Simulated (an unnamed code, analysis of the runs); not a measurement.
# Scatterers in a linear In chain, part 4 of 5

Wanted: T(E), conductance and thermopower of the chain with each of a few defects.

unnamed code; DFT PBEsol, plane waves, PAW; relaxation of a chain's period (the session's first sound run).

So far, channels at the energy nearest the Fermi level, one spin: step 3 (the perfect wire) 3.

**5. The open system, 13 atoms**

This step: DFT PBEsol, plane waves, PAW; transmission of a junction in a chain (unnamed code).

The cell is now read as a scatterer between two semi-infinite leads, named by two sites one period apart. The scattering states in its self-consistent potential are matched to the leads' states at each energy. One point across is taken, as for a wire in vacuum.

Input file input.yaml:

```yaml
crystal:
  lattice:
    - [7.5, 0.0, 0.0]
    - [0.0, 7.5, 0.0]
    - [0.0, 0.0, 34.0240558866]
  atoms:
    - { symbol: In, position: [0.5, 0.5, 0.0] }
    - { symbol: In, position: [0.5, 0.5, 0.083333333] }
    - { symbol: In, position: [0.5, 0.5, 0.166666667] }
    - { symbol: In, position: [0.5, 0.5, 0.25] }
    - { symbol: In, position: [0.5, 0.3493590838, 0.3272434366] }
    - { symbol: In, position: [0.5, 0.4956289281, 0.4069273381] }
    - { symbol: In, position: [0.5, 0.3361207477, 0.4910893658] }
    - { symbol: In, position: [0.5, 0.3327571584, 0.5808445691] }
    - { symbol: In, position: [0.5, 0.5, 0.666666667] }
    - { symbol: In, position: [0.5, 0.5, 0.75] }
    - { symbol: In, position: [0.5, 0.5, 0.833333333] }
    - { symbol: In, position: [0.5, 0.5, 0.916666667] }
    - { symbol: F, position: [0.5, 0.5520633731, 0.5363255632] }
kpoints:
  mp_grid: { grid: [1, 1, 4] }
scf:
  occupations: { method: fermi_dirac, width: 0.05 }
hamiltonian:
  xc: pbesol
output:
  transmission:
    e_range: [-2, 2]
    de: 0.035
    kmesh: [1, 1]
    reduced_basis: true
    leads: [[11, 0]]
  dos: { projected: true, e_range: [-4, 3] }
  write_potential: true
  write_density: true
  volumetric_format: npy
  elf: true
```

The run is started by

```sh
> dft run input.yaml --threads 4 --pin off --max-ram 8192MiB --backend cpu --events-out ev --progress --plain --runs-dir out
```

Numbers of over 12 decimals in the logs are rounded to 6 here.

Log:

```text
[...]
Crystal: 13 atoms, lattice volume = 1913.853 Å³
Basis set: ecut = 420 eV, 37457 PW (Γ)
Bands: 98, of which v1, the nominal top of the filled ones, is band 82 counted from 1 (81 counted from 0)
Symmetry: 2 space group operations
[...]
k-points: 3 of 4 (time reversal used)
[...]
SCF iter   1: F=—  HF=-67089.155830 eV  |F-HF|=—  |Δ(HF+E_count)|=         —  Δρ=2.99e-3  dr2=3.56e0  ethr=1.77e-3  ⟨swp⟩=5.0  Hψ=1015  notcnv=0  defer=1
[...]
SCF iter  13: F=-67088.993757 eV  HF=-67088.993757 eV  |F-HF|=3.86e-8  |Δ(HF+E_count)|=   6.45e-9  Δρ=8.14e-7  dr2=5.51e-8  ethr=6.13e-11  ⟨swp⟩=13.0  Hψ=759  notcnv=0
SCF 1 converged in 13 iterations: F = -67088.993757 eV  dr2 = 5.51e-8
[...]
transmission: 43 of 258 steps passed
transmission: 86 of 258 steps passed
[...]
transmission: 258 of 258 steps passed
WARN: The output density's exchange-correlation potential varies sharply where the density is thin. Do not read a vacuum level from v_tot or v_xc, or from such a field of the output density. On a cell that repeats whose density bears no net charge and no dipole along the vacuum's axis use v_es (v_loc + v_h of the components); under efield.dipole_correction with no amplitude use v_es + v_field, which holds any externa [...]
SCF converged after 13 iterations
Free energy (F): -67088.993757 eV
[...]
Internal energy: -67088.766948 eV  (E = F + TS)
E sigma→0 (E₀):  -67088.880352 eV
Entropy (-TS):   -0.226809 eV (-17.447 meV/atom)
Fermi energy:    -1.109671 eV
[...]
--- Band table (eV) ---
  k-point 0: bands = [... 78 lower, -1.2899, -1.2278, -1.1714, -1.1476, -1.0700, -1.0337, -0.7484, -0.6324, ... 12 higher]
  k-point 1: bands = [... 78 lower, -1.2864, -1.2584, -1.1891, -1.0884, -1.0386, -0.9959, -0.8102, -0.7003, ... 12 higher]
  k-point 2: bands = [... 78 lower, -1.2822, -1.2643, -1.2036, -1.0836, -1.0032, -0.8657, -0.8621, -0.8447, ... 12 higher]
--- Transmission ---
  basis      : 497 plane waves across, 43 finite elements along
  points     : 1, standing for a mesh of 1 x 1
[...]
crystal 0  : In1, at the sites [11, 0], period 2.8353 Å, over 22.68 Å; its Hamiltonian steps by up to 48.0 meV: too much for a lead, lay more layers or, if its atoms are ordered, name the step of that order
[...]
filled         : 11.5 meV over the level at which it is neutral
    channels       : 3.000000e0 a spin
[...]
junction   : crystal 0 to crystal 0, -1.42 to 29.77 Å
    transmission   : 1.188059e0 a spin
    error estimate : 8.656165e-4 a spin from the reduction of the transverse basis, at the most 1.114832e-3 at -0.075000 eV
    conductance    : 1.6254e14 S/m² at 300 K (1.6251e14 on every other energy)
    error estimate : 0.0 % from the energy spacing and 0.0 % from band edges of the leads and from resonances (wavevectors taken as independent; lower de), 0.1 % from the reduction of the transverse basis, 9.0 % from the steps of its leads' Hamiltonians or their offsets (lay more layers), 1.1 % from the distance to neutral
    resistance     : 3.7316e-3 Ω µm² beyond half of each lead's own
```

Wall time 45 s (4 threads of Arm Neoverse V2, shared host); peak memory 2.4 GiB.

This step gave:

* energy at zero smearing: -67088.8804 eV
* transmission at the energy nearest the Fermi level, one spin: 1.188
* step of the lead's Hamiltonian: 48 meV
* conductance of the junction: 1.180 G₀

The transmission, one spin by energy, zero at the Fermi level:

energy (eV), transmission, one spin and a bar:
```
   -2.000       0.19 ###
   -1.895       0.17 ##
   -1.790       0.14 ##
   -1.685       0.11 ##
   -1.615       0.07 #
   -1.510       0.00 
   -1.405       0.00 
   -1.300       0.14 ##
   -1.195       0.18 ###
   -1.090       0.19 ###
   -0.985       0.20 ###
   -0.915       0.21 ###
   -0.810       0.23 ###
   -0.705       0.27 ####
   -0.600       0.34 #####
   -0.495       0.46 #######
   -0.390       0.63 #########
   -0.320       0.68 ##########
   -0.285       0.63 #########
   -0.215       0.37 #####
   -0.110       0.99 ##############
   -0.005       1.19 #################
    0.100       1.25 ##################
    0.205       1.30 ##################
    0.310       1.35 ###################
    0.415       1.43 ####################
    0.485       1.50 #####################
    0.590       1.62 #######################
    0.695       1.75 #########################
    0.800       1.84 ##########################
    0.905       1.90 ###########################
    1.010       1.94 ###########################
    1.115       1.96 ############################
    1.185       1.98 ############################
    1.290       2.01 ############################
    1.395       2.05 #############################
    1.500       2.08 #############################
    1.605       2.10 ##############################
    1.710       2.12 ##############################
    1.745       2.12 ##############################
    1.815       2.11 ##############################
    1.885       2.08 #############################
```

The open channels of the lead, one spin by energy, zero at the Fermi level:

```
energy (eV)  open channels of the lead, one spin
      -2.00                                    1
      -1.90                                    1
      -1.79                                    1
      -1.69                                    1
      -1.58                                    1
      -1.48                                    0
      -1.37                                    0
      -1.23                                    1
      -1.12                                    1
      -1.02                                    1
      -0.92                                    1
      -0.81                                    1
      -0.70                                    1
      -0.60                                    1
      -0.49                                    1
      -0.39                                    1
      -0.28                                    1
      -0.18                                    3
      -0.07                                    3
      -0.01                                    3
       0.07                                    3
       0.17                                    3
       0.28                                    3
       0.38                                    3
       0.48                                    3
       0.59                                    3
       0.69                                    3
       0.80                                    3
       0.91                                    3
       1.01                                    3
       1.11                                    3
       1.22                                    3
       1.36                                    3
       1.47                                    3
       1.57                                    3
       1.68                                    3
       1.78                                    3
       1.89                                    3
       1.99                                    3
```

Projected DOS an atom over height of the atomic layer and energy from the Fermi level. Layers: In In In In In In In F In In In In In (hydrogen named only where alone); broadened by a Gaussian of 0.15 eV, since few k-points sample the long cell.

Ten even steps from '0' (0.00 states/eV) to '9' (2.58 states/eV), each cell a mean:
```
2424443044334
4343443044242
4333453044242
3435354045254
4464364036446
7776683039967
8887762027988
3333432012223
0001111000000
1111110011111
1111110011111
0000000000000
0000000000000
1101100001011
1111100011111
0000000000000
0000111011000
0001111011000
0000012110000
0000012110000
0001001221000
0000001210000
```
Columns: height of the atomic layer (Å) from 0 to 31.2 (not evenly spaced); rows upwards: energy from the Fermi level (eV) from -3.98 to 1.47.

Valence density in the cb plane at fractional x = 0.500, with atoms of In and F within 0.2 Å of it. It is the smooth field of the valence electrons, not physical close to the nuclei.

Ten steps, logarithmic in the rise over the least value, from '0' (0 e/Å³) to '9' (12 e/Å³), each cell a mean:
```
00000000000000000000000000000000000000000000
00000000000000000000000000000000000000000000
00000000000000000000000000000000000000000000
00000000000000000000000000000000000000000000
00000000000000000000000000000000000000000000
00000000000000000000000011000000000000000000
10000000001121100000001343100000001122111112
21000000012444210000013686310000012454321234
31100001124787421000014898520000124787532257
42112211135898631111124797421111125899632369
42234432235898532223433454333321125798632358
32357863224676422246764222367642223566422246
22479974222333212368985222589863212233211123
12368974211111111368985222589963111111000011
01246653110000001247764212467752100000000000
00123321100000000124432111234431000000000000
00011110000000000011111101112110000000000000
00000000000000000000000000000000000000000000
00000000000000000000000000000000000000000000
00000000000000000000000000000000000000000000
```
Columns run along c (16.0 Å, from fractional 0.28 to 0.75 of the cell), rows up along b (7.5 Å). Atoms in or near the plane, at fractional coordinates: In at (0.33, 0.35), In at (0.41, 0.50), In at (0.49, 0.34), In at (0.58, 0.33), In at (0.67, 0.50), F at (0.54, 0.55).

Electrostatic potential energy in the cb plane at fractional x = 0.500, with atoms of In and F within 0.2 Å of it. With pseudopotentials it is smooth inside the atoms' cores, unlike the true potential.

Ten even steps from '0' (-45 eV) to '9' (3 eV), each cell a mean:
```
99999999999999999999999999999999999999999999
99999999999999999999999999999999999999999999
99999999999999999999999999999999999999999999
99999999999999999999999999999999999999999999
99999999999999999999999999999999999999999999
99999999999999999999999999999999999999999999
99999999999888999999999989999999999888899988
89999999997545789999999524999999997544789875
68999999985101489999997100799999985100378740
58988889973000279998888201798899973000168620
68864468873000378876568767865678984000278730
78630026886212588841025898621148986312588852
88510004888766888720003787300027898767899987
98610015899888998720003787300016999988999999
99742137999999999841125898520147999999999999
99986678999999999876568999865578999999999999
99999899999999999998889999988899999999999999
99999999999999999999999999999999999999999999
99999999999999999999999999999999999999999999
99999999999999999999999999999999999999999999
```
Columns run along c (16.0 Å, from fractional 0.28 to 0.75 of the cell; values clipped at the 3rd and 97th percentile), rows up along b (7.5 Å). Atoms in or near the plane, at fractional coordinates: In at (0.33, 0.35), In at (0.41, 0.50), In at (0.49, 0.34), In at (0.58, 0.33), In at (0.67, 0.50), F at (0.54, 0.55).

ELF in the cb plane at fractional x = 0.500, with atoms of In and F within 0.2 Å of it. It is the smooth field of the valence electrons, not physical close to the nuclei.

Ten even steps from '0' (0.00) to '9' (0.80), each cell a mean:
```
00000000000000000000010000000000000000000000
00000000000000000000000000000000000000000000
00000000000010000000000000000000000111000001
21000000012333310000000000000000012332111112
43200001235555542000000111000000234554321233
55310012456556664100002454210001355555433344
55421113565444565300025898520002455434444443
45421124554333456410037999830002554333344433
35432234543212346521038969941123543211334331
34432234543000245532127989721234543000234320
34333333533000335533322687312334543100234330
34321123443322345432122222221234543323334433
54310013453333345320002222210023554333334543
54320013453222345420003343300024544333334454
55432234553211245442123464321234542222222345
45543345653100135544444666433445531111111234
35655556642000025665556766655566520000000122
24566666531000013677777655666776410000000000
12355554320000001456665433466664200000000000
00122221000000000123433211233321000000000000
```
Columns run along c (16.0 Å, from fractional 0.28 to 0.75 of the cell), rows up along b (7.5 Å). Atoms in or near the plane, at fractional coordinates: In at (0.33, 0.35), In at (0.41, 0.50), In at (0.49, 0.34), In at (0.58, 0.33), In at (0.67, 0.50), F at (0.54, 0.55).

By hand: the program gives 1.6254 × 10^14 S/m² over the cell's cross-section of 56.25 Å² = 5.625 × 10^-19 m², so one cell conducts 9.143 × 10^-5 S. Divided by G0 = 2e²/h = 7.748 × 10^-5 S this is 1.18 G0, a resistance of 10.9 kΩ.

The conductance is 1.18 G₀, with 3 channels a spin open in the lead. The lead's Hamiltonian steps by 48.0 meV, which the program calls too much for a lead. The largest term of the program's error estimate is 9 %.

**6. Landauer integrals**

This step: Landauer integrals over the computed T(E), interpolated linearly between its energies (analysis of the runs above).

Conductance and thermopower are moments of T(E) over the thermal window; sliding the window along E stands for a gate that leaves T(E) rigid.

Numbers from this step:

```
conductance at 300 K, interpolated from T(E) : 1.179 G₀
thermopower at 300 K                         : -7.148 μV/K
Lorenz number over L0                        : 0.9642
```

T(E) held rigid; rough near sharp steps of T(E). Conductance at 300 K against shift of the leads' level:

```csv
shift of the leads' level (eV),conductance at 300 K (G₀)
-1.65,0.0862
-1.55,0.0206
-1.40,0.00758
-1.30,0.105
-1.20,0.176
-1.10,0.187
-1.05,0.192
-0.95,0.204
-0.85,0.224
-0.75,0.256
-0.70,0.280
-0.60,0.349
-0.50,0.460
-0.45,0.533
-0.35,0.644
-0.25,0.569
-0.15,0.834
-0.10,0.997
0.00,1.18
0.10,1.25
0.20,1.29
0.25,1.32
0.35,1.38
0.45,1.46
0.55,1.57
0.60,1.63
0.70,1.75
0.80,1.84
0.85,1.87
0.95,1.92
1.05,1.95
1.15,1.97
1.20,1.99
1.30,2.02
1.40,2.05
1.50,2.08
1.55,2.09
1.65,2.11
```

T(E) held rigid; rough near sharp steps of T(E). Thermopower at 300 K against shift of the leads' level:

shift of the leads' level (eV), thermopower at 300 K (μV/K) and a bar from the least value:
```
    -1.65         47 ##############################
    -1.40       -318 
    -1.25        -32 ########################
    -1.10         -3 ##########################
    -0.95         -6 ##########################
    -0.80        -10 #########################
    -0.65        -16 #########################
    -0.50        -21 ########################
    -0.35         -3 ##########################
    -0.20        -33 #######################
    -0.05        -12 #########################
     0.15         -3 ##########################
     0.30         -3 ##########################
     0.45         -5 ##########################
     0.60         -5 ##########################
     0.75         -4 ##########################
     0.90         -2 ##########################
     1.05         -1 ##########################
     1.20         -1 ##########################
     1.35         -1 ##########################
     1.50         -1 ##########################
     1.65         -1 ##########################
```

The two levels move by half the bias each and T(E) is held rigid. Current from the zero-bias T(E) against bias:

```csv
bias (V),current from the zero-bias T(E) (μA)
0.000,0
0.100,9.10
0.200,18.0
0.300,26.4
0.400,34.2
0.500,41.6
0.600,49.0
0.700,56.8
0.800,64.6
0.900,72.4
1.000,80.1
1.100,87.8
1.200,95.4
1.300,103
1.400,111
1.500,119
1.600,127
1.700,135
1.800,143
1.900,151
2.000,159
```

By hand, Mott's formula: S = −(π²k²T/3e) d ln T/dE, and π²k²T/3e = 7.33 μV/K × eV at 300 K. The computed T is 1.08 at -0.075 eV and 1.24 at +0.065 eV, so d ln T/dE ≈ 0.989 per eV and S ≈ -7.25 μV/K, against -7.15 from the integrals.

The thermopower is -7.15 μV/K. The Lorenz ratio is 0.96, where the Wiedemann-Franz law gives 1. Moving the level by up to 0.1 eV either way gives -20 to -2.9 μV/K.

(Part 4 of 5 ends here.)

[Logs are printed without paths, hosts, clocks, repeated set-up lines and the standing remarks that a program may print on its own settings, such as how far it seeks lower states.]

[Hosts, paths, dates, database ids (printed as entryN), source tags and the programs' standing remarks are cut or masked in the printed files.]
